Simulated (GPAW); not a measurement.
# Polarising 1T-TiTe2 monolayer with a field along the normal

The dipole of the cell at several fields, atoms fixed. What does the strongest field give, and what length does the slope stand for?

Set-up. GPAW 26.7.0, plane waves (400 eV), PAW setups, PBE, 9×9 mesh, a dipole layer in the vacuum; geometry relaxed without an applied field with GPAW. The cell's area is 12.09 Å², and e/ε0 = 180.95 V Å.

What came out, but for one run:

| field (V/Å) | dipole (e Å) |
| --- | --- |
| −0.2 | −0.0823 |
| −0.1 | −0.0411 |
| −0.05 | −0.0206 |
| 0.05 | 0.0206 |
| 0.1 | 0.0411 |
| 0.2 | 0.0823 |
| 0.3 | ? |

Q: What is the dipole at 0.3 V/Å?

A: A line through the 6 points has the slope α = 0.411 e Å per V/Å and the intercept p₀ = 0.0000 e Å (r.m.s. residual 3.1e−05). At 0.3 V/Å it gives p = 0.0000 + 0.411 × 0.3 = 0.1234 e Å; the run gives 0.1234 e Å, so the response stays linear to 0.0 % of the induced part. Dividing by ε0 and the area: α/(ε0 A) = 0.411 × 180.95 / 12.09 = 6.16 Å, against 3.50 Å between the outer nuclei.

**Limits.** This is the electronic response alone; ions that move would add to it in polar layers. No run was spin-polarised, so magnetic states weren't tested. Spin-orbit coupling is left out, which matters for the heavier atoms here.

Measured cost of this study's runs, whether or not they are used above (GPAW, PBE, TiTe2, 3 atoms, k-mesh 9×9), all on 1 thread of Intel Xeon Platinum 8488C (Sapphire Rapids), shared host:

| run | cutoff | runs | wall time |
| --- | --- | --- | --- |
| relaxation | 600 eV | 1 | 4.3 min |
| whole script | 400 eV | 8 | 20 to 72 s each |
